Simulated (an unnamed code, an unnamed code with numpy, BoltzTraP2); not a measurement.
# Band extrema and thermoelectric coefficients of NaCuI2 (invented, CuAu-ordered zincblende type), part 2 of 2

How do electrons and holes move in NaCuI2 (invented, CuAu-ordered zincblende type)? Find the band edges, their curvature and the transport coefficients against doping.

unnamed code; DFT PBEsol, scalar-relativistic, plane waves, PAW.

So far, gap on the ground-state mesh (eV): step 2 (a first look on a coarse mesh) 1.44; step 3 (rough relaxation) 1.66; step 4 (relaxing the structure) 1.65; step 5 (tight relaxation) 1.65; step 7 (curvature at the band edges) 1.65.

### Step 8. Transport from the interpolated bands

Boltzmann transport with one relaxation time: doping only moves the chemical potential, and τ drops out of the Seebeck and Hall coefficients.

This step: DFT PBEsol, scalar-relativistic, plane waves, PAW (unnamed code with numpy post-processing).

This step gave:

```
hole density-of-states mass at 300 K     : 4.36 m_e, all valleys
electron density-of-states mass at 300 K : 0.236 m_e, all valleys; rough where light
gap used                                 : 1.651 eV
```

Rigid bands, constant relaxation time; rows that the mesh does not resolve are left out; y agrees with x. Transport, by row, the first 40 of 46 rows:

```csv
T (K),"doping (cm^-3, + holes)",mu - E_VBM (eV),S x (uV/K),S z (uV/K),sigma/tau x (1/(Ω m s)),sigma/tau z (1/(Ω m s)),kappa_e/tau x (W/(m K s)),kappa_e/tau z (W/(m K s)),S² sigma/tau x (W/(m K² s)),S² sigma/tau z (W/(m K² s)),"R_H, B along z (cm³/C)",Lorenz number (1e-8 V²/K²),conductivity mass (m_e),minority/majority carriers,mean S with tau ~ 1/DOS (uV/K)
300,-1.00e21,2.588,-22.3,-19.4,5.33e19,5.40e19,4.01e14,4.01e14,2.64e10,2.02e10,-0.00424,2.5,0.527,7.70e-45,16.9
300,-3.00e20,2.195,-19.1,-19.1,2.22e19,2.32e19,1.61e14,1.67e14,8.13e9,8.45e9,-0.0194,2.41,0.375,1.00e-37,-2.1
300,-1.00e20,1.944,-35.8,-37.2,9.23e18,9.32e18,6.58e13,6.66e13,1.18e10,1.29e10,-0.0614,2.38,0.304,4.90e-33,-15.6
300,-3.00e19,1.789,-72.9,-74.2,3.17e18,3.13e18,2.12e13,2.10e13,1.69e10,1.72e10,-0.207,2.23,0.268,6.70e-30,-44.1
300,-3.00e18,1.661,-218.2,-219,3.46e17,3.35e17,1.99e12,1.95e12,1.65e10,1.61e10,-2.09,1.93,0.247,9.50e-27,-173.3
300,-1.00e18,1.627,-307.2,-307.7,1.16e17,1.13e17,6.52e11,6.41e11,1.10e10,1.07e10,-6.27,1.88,0.245,1.10e-25,-258.8
300,-1.00e17,1.564,-502.9,-503.2,1.17e16,1.13e16,6.46e10,6.36e10,2.95e9,2.87e9,-62.7,1.85,0.244,1.20e-23,-452.7
300,1.00e17,0.1999,885,852.7,2.15e15,2.71e14,1.16e10,1.38e9,1.68e9,1.97e8,39,1.79,1.85,1.20e-23,822.8
300,1.00e18,0.1403,686.6,654.3,2.15e16,2.71e15,1.16e11,1.38e10,1.01e10,1.16e9,3.89,1.79,1.85,1.20e-25,624.5
300,3.00e18,0.1119,592,559.8,6.44e16,8.12e15,3.47e11,4.15e10,2.26e10,2.54e9,1.3,1.79,1.85,1.30e-26,529.9
300,1.00e19,0.0805,488.5,456.5,2.14e17,2.70e16,1.16e12,1.38e11,5.12e10,5.62e9,0.388,1.79,1.85,1.20e-27,426.7
300,3.00e19,0.0514,394.7,363.1,6.42e17,8.00e16,3.47e12,4.15e11,1.00e11,1.05e10,0.129,1.8,1.86,1.30e-28,333.5
300,1.00e20,0.0178,293.7,263.6,2.12e18,2.56e17,1.16e13,1.38e12,1.83e11,1.78e10,0.0379,1.82,1.88,1.10e-29,234.9
300,3.00e20,-0.0171,206.4,180.8,6.23e18,6.99e17,3.47e13,4.07e12,2.65e11,2.29e10,0.0122,1.86,1.93,9.10e-31,154.5
300,1.00e21,-0.0688,121.8,113.2,1.95e19,1.90e18,1.14e14,1.26e13,2.89e11,2.43e10,0.0036,1.97,2.07,3.70e-32,92.8
600,-1.00e21,2.572,-42.4,-35,5.33e19,5.34e19,8.52e14,8.10e14,9.57e10,6.55e10,-0.00423,2.62,0.529,1.80e-22,28.6
600,-3.00e20,2.188,-38.4,-39,2.19e19,2.28e19,3.13e14,3.24e14,3.24e10,3.47e10,-0.0194,2.38,0.381,9.90e-19,-7.7
600,-1.00e20,1.935,-70.1,-72,9.03e18,9.15e18,1.21e14,1.23e14,4.43e10,4.75e10,-0.0615,2.24,0.311,4.00e-16,-34.6
600,-3.00e19,1.771,-132,-134.1,3.05e18,3.03e18,3.72e13,3.73e13,5.31e10,5.44e10,-0.208,2.04,0.278,3.10e-14,-89.1
600,-1.00e19,1.679,-209.5,-211.5,1.06e18,1.05e18,1.22e13,1.22e13,4.67e10,4.68e10,-0.626,1.92,0.266,5.70e-13,-161.3
600,-3.00e18,1.603,-306.2,-308.2,3.25e17,3.19e17,3.61e12,3.60e12,3.05e10,3.03e10,-2.09,1.86,0.262,8.20e-12,-255.3
600,-1.00e18,1.542,-398.8,-400.7,1.09e17,1.07e17,1.20e12,1.19e12,1.73e10,1.71e10,-6.27,1.84,0.261,7.90e-11,-346.9
600,-1.00e17,1.421,-596.3,-598.1,1.09e16,1.07e16,1.19e11,1.19e11,3.88e9,3.82e9,-62.7,1.83,0.26,8.20e-9,-543.9
600,1.00e17,0.4586,970.7,960,1.92e15,2.03e14,1.79e10,2.10e9,1.81e9,1.87e8,36.1,1.56,2.1,8.30e-9,927.3
600,1.00e18,0.3395,772.3,761.6,1.92e16,2.03e15,1.79e11,2.10e10,1.14e10,1.18e9,3.61,1.56,2.1,8.30e-11,728.9
600,3.00e18,0.2827,677.6,667,5.75e16,6.08e15,5.37e11,6.31e10,2.64e10,2.70e9,1.2,1.56,2.1,9.20e-12,634.3
600,1.00e19,0.2202,573.9,563.4,1.92e17,2.02e16,1.79e12,2.10e11,6.31e10,6.43e9,0.361,1.57,2.1,8.20e-13,530.7
600,3.00e19,0.163,479.5,469.2,5.74e17,6.06e16,5.37e12,6.30e11,1.32e11,1.33e10,0.12,1.57,2.1,9.10e-14,436.6
600,1.00e20,0.0991,376.4,367,1.91e18,2.00e17,1.79e13,2.09e12,2.70e11,2.69e10,0.036,1.57,2.11,7.90e-15,334.6
600,3.00e20,0.0377,283.6,276.5,5.66e18,5.84e17,5.37e13,6.19e12,4.55e11,4.47e10,0.0119,1.59,2.13,8.00e-16,244.9
600,1.00e21,-0.0405,185.6,184.8,1.83e19,1.83e18,1.79e14,1.99e13,6.29e11,6.25e10,0.00349,1.64,2.2,5.30e-17,154.8
900,-3.00e20,2.175,-59.7,-59.7,2.15e19,2.23e19,4.66e14,4.71e14,7.66e10,7.96e10,-0.0194,2.38,0.388,3.00e-12,-13.3
900,-1.00e20,1.918,-102,-104.2,8.73e18,8.88e18,1.68e14,1.70e14,9.08e10,9.65e10,-0.0616,2.13,0.321,2.40e-10,-55.1
900,-3.00e19,1.74,-177,-179.5,2.90e18,2.90e18,5.08e13,5.14e13,9.09e10,9.36e10,-0.208,1.95,0.291,8.00e-9,-125.7
900,-1.00e19,1.627,-261.2,-263.8,1.00e18,9.97e17,1.68e13,1.70e13,6.84e10,6.93e10,-0.627,1.87,0.282,1.00e-7,-207.3
900,-3.00e18,1.523,-360.9,-363.5,3.05e17,3.02e17,5.02e12,5.07e12,3.97e10,4.00e10,-2.09,1.84,0.278,1.30e-6,-305.8
900,-1.00e18,1.435,-454.4,-457,1.02e17,1.01e17,1.67e12,1.69e12,2.11e10,2.11e10,-6.28,1.83,0.277,1.20e-5,-398.9
900,-1.00e17,1.255,-651.7,-654.7,1.02e16,1.01e16,1.77e11,1.70e11,4.35e9,4.35e9,-62.7,1.9,0.276,0.0013,-596.5
900,1.00e17,0.7368,996.1,862.3,1.76e15,1.93e14,7.92e10,5.63e10,1.74e9,1.43e8,30.1,6.44,2.28,0.0013,25.7
900,1.00e18,0.5583,814,810.8,1.74e16,1.80e15,2.19e11,2.89e10,1.15e10,1.18e9,3.33,1.41,2.31,1.30e-5,760.3
```

Mean of the diagonal. Seebeck coefficient against p-type doping:

```csv
p-type doping (cm^-3),300 K (μV/K),600 K (μV/K),900 K (μV/K)
1.0e17,874,967,952
1.0e18,676,769,813
3.0e18,581,674,719
1.0e19,478,570,615
3.0e19,384,476,521
1.0e20,284,373,417
3.0e20,198,281,324
1.0e21,119,185,223
```

The density of states has structure finer than the step of the table below, so its rows give means over 0.2 eV, whole bins alone (the curve runs from -1.5 to 3.14 eV). Peaks (eV: height): -1.32: 32.3, -1.06: 11.8, -0.84: 11.4.

Table of density of states by energy, zero at the valence-band maximum; means over each step:

```csv
energy (eV),density of states (states/eV/cell)
-1.4,5.24
-1.2,9.39
-1.0,8.01
-0.8,9.11
-0.6,6.19
-0.4,7.12
-0.2,3.91
0.0,1.04
0.2,0
0.4,0
0.6,0
0.8,0
1.0,0
1.2,0
1.4,0
1.6,0.00395
1.8,0.0461
2.0,0.0891
2.2,0.142
2.4,0.209
2.6,0.507
2.8,1.08
3.0,1.23
```

Settings: bands on 14×14×8 points, 1162 star functions (5 a point), sums on 77×77×50; no shift of the gap.

The thermal density-of-states mass of electrons, 0.24 mₑ, agrees with 0.23 mₑ from the curvature and the valley count.

### Step 9. The same bands in BoltzTraP2

A public code on the same bands checks the own sums.

This step: DFT PBEsol, scalar-relativistic, plane waves, PAW; rigid bands, constant relaxation time (BoltzTraP2 26.3.1).

Launch:

```console
> btp2 -vv -n 2 interpolate -m 5 -e -0.1 -E 0.1 boltztrap.boltztrap
> btp2 -vv -n 2 integrate interpolation.bt2 300:1000:300
```

The job ended after 4.2 s (2 threads of Arm Neoverse V2, shared host; peak memory 0.69 GiB; 3.9 s of CPU time).

Resolved: 1.6 or more steps of the interpolation mesh to the thermal or Fermi wavevector, and some 400 points in the thermal shell; interpolated between the rows of .condtens and .halltens to the stated doping; y agrees with x. Transport, by row:

```csv
T (K),"doping (cm^-3, + holes)",mu - E_VBM (eV),S x (uV/K),S z (uV/K),sigma/tau x (1/(Ω m s)),sigma/tau z (1/(Ω m s)),kappa_e/tau x (W/(m K s)),kappa_e/tau z (W/(m K s)),"R_H xyz, B along z (cm³/C)",resolved by the mesh
300,-1.00e21,2.587,-17.6,-10.2,5.09e19,5.54e19,4.21e14,3.95e14,-0.00462,yes
300,-3.00e20,2.196,-26.2,-16.1,2.20e19,2.38e19,1.63e14,1.64e14,-0.0201,no
300,-1.00e20,1.944,-37.5,-36.4,8.68e18,8.86e18,6.91e13,6.79e13,-0.065,no
300,-3.00e19,1.79,-69.7,-70.3,3.30e18,3.18e18,2.10e13,2.30e13,-0.199,no
300,-1.00e19,1.714,-134.5,-137.1,1.09e18,1.13e18,7.46e12,6.90e12,-0.642,no
300,-1.00e18,1.63,-305,-316.2,1.21e17,1.14e17,6.51e11,6.20e11,-6.03,no
300,1.00e18,0.1404,684.3,654.2,2.17e16,2.71e15,1.17e11,1.39e10,3.53,yes
300,1.00e19,0.0805,486.3,456.4,2.17e17,2.70e16,1.17e12,1.39e11,0.353,yes
300,3.00e19,0.0514,392.4,363.1,6.48e17,7.99e16,3.52e12,4.17e11,0.118,yes
300,1.00e20,0.0178,291.6,264,2.14e18,2.56e17,1.18e13,1.38e12,0.0356,yes
300,3.00e20,-0.0173,204.9,181.7,6.24e18,6.98e17,3.53e13,4.06e12,0.012,yes
300,1.00e21,-0.069,122.1,113.1,1.94e19,1.91e18,1.15e14,1.26e13,0.0036,yes
600,-1.00e21,2.572,-41.5,-34.1,5.30e19,5.36e19,8.59e14,8.03e14,-0.00425,yes
600,-3.00e20,2.189,-39.6,-39.9,2.19e19,2.28e19,3.13e14,3.21e14,-0.0195,yes
600,-1.00e20,1.935,-70.2,-70.8,8.94e18,9.05e18,1.23e14,1.26e14,-0.0621,no
600,-3.00e19,1.772,-132.7,-133.3,3.08e18,3.11e18,3.66e13,3.73e13,-0.205,no
600,-1.00e19,1.681,-211.6,-212.3,1.07e18,1.08e18,1.21e13,1.21e13,-0.62,no
600,-1.00e18,1.544,-400.1,-403.2,1.10e17,1.10e17,1.21e12,1.18e12,-6.19,no
600,1.00e18,0.3395,771.8,761.5,1.92e16,2.03e15,1.80e11,2.10e10,3.52,yes
600,1.00e19,0.2202,573.5,563.3,1.92e17,2.03e16,1.80e12,2.10e11,0.352,yes
600,3.00e19,0.1629,479.1,469.1,5.75e17,6.07e16,5.41e12,6.30e11,0.117,yes
600,1.00e20,0.0991,376.1,366.9,1.91e18,2.00e17,1.80e13,2.09e12,0.0352,yes
600,3.00e20,0.0376,283.5,276.4,5.66e18,5.85e17,5.40e13,6.19e12,0.0117,yes
600,1.00e21,-0.0406,185.7,184.6,1.83e19,1.83e18,1.80e14,1.99e13,0.00346,yes
900,-1.00e21,2.55,-60.9,-49.1,5.31e19,5.23e19,1.31e15,1.17e15,-0.00418,yes
900,-3.00e20,2.175,-60,-60.3,2.15e19,2.23e19,4.67e14,4.70e14,-0.0194,yes
900,-1.00e20,1.918,-102,-103.2,8.72e18,8.86e18,1.68e14,1.72e14,-0.0617,no
900,-3.00e19,1.741,-177.2,-178.1,2.92e18,2.95e18,5.04e13,5.14e13,-0.207,no
900,-1.00e19,1.628,-262.1,-263.1,1.01e18,1.02e18,1.67e13,1.69e13,-0.622,yes
900,-1.00e18,1.437,-455.4,-457,1.03e17,1.03e17,1.66e12,1.67e12,-6.22,yes
900,1.00e18,0.5583,813.9,810.8,1.74e16,1.80e15,2.18e11,2.81e10,3.28,yes
900,1.00e19,0.3795,615.7,613.9,1.74e17,1.80e16,2.13e12,2.31e11,0.329,yes
900,3.00e19,0.294,521.1,519.4,5.23e17,5.39e16,6.40e12,6.93e11,0.109,yes
900,1.00e20,0.1992,417.7,416.2,1.74e18,1.79e17,2.13e13,2.30e12,0.0328,yes
900,3.00e20,0.1101,323.7,323.1,5.17e18,5.30e17,6.40e13,6.84e12,0.0108,yes
900,1.00e21,0.0033,222.3,223.8,1.68e19,1.71e18,2.13e14,2.22e13,0.00315,yes
```

Where its mesh resolves the carriers it lies within 7 µV/K of the own sums, in the mean over directions.

### Step 10. Summary of results

- gap: 1.651 eV, direct
- valence-band maximum: Γ
- conduction-band minimum: Γ
- electron masses (mₑ): 0.225, 0.225, 0.235
- hole masses along [100], from the top branch down (mₑ): 5.21, 0.325, 1.26
- hole masses along [001], from the top branch down (mₑ): 4.91, 4.91, 0.476
- Seebeck coefficient at 300 K, p-type 1e19 cm⁻³ (x, y, z): 488, 488, 456 µV/K

**Reading.** NaCuI2 (invented, CuAu-ordered zincblende type) has a direct gap of 1.65 eV at this level, from Γ to Γ, with conductivity masses of 0.23 mₑ (from the curvature) for electrons and 1.9 mₑ (thermal average) for holes. The conduction valley is nearly isotropic. The valence top is 2-fold degenerate, so holes have several branches whose masses depend on direction. At 1e20 cm⁻³ and 300 K the power factor over τ is larger for holes, by a factor of 11; equal relaxation times are assumed, which favours heavy bands. BoltzTraP2 and the finer own interpolation differ by 0 µV/K in the median over 24 shared points, 6 at most. In a two-band k·p picture mₑ/m* = 1 + E_P/E_g, which gives a Kane energy of 6 eV: the mass scales with the gap, so a level that opens the gap makes the electrons heavier. Between 1e17 and 1e18 cm⁻³ the Seebeck coefficient of holes falls by 198 µV/K, the (k/e) ln 10 = 198 µV/K a decade of a non-degenerate gas. Semilocal functionals usually give gaps that are too small, and light masses that are too light along with them. Spin–orbit coupling is left out, which can shift and split bands of the heavier elements. The structure was built on a prototype and is not known to exist; its stability against other structures was not tested.

[Launcher and loader lines and one remark on files are left out of these logs.]

[Logs are printed without paths, hosts, clocks, repeated set-up lines and the standing remarks that a program may print on its own settings, such as how far it seeks lower states.]

[Hosts, paths, dates, database ids (printed as entryN), source tags and the programs' standing remarks are cut or masked in the printed files.]
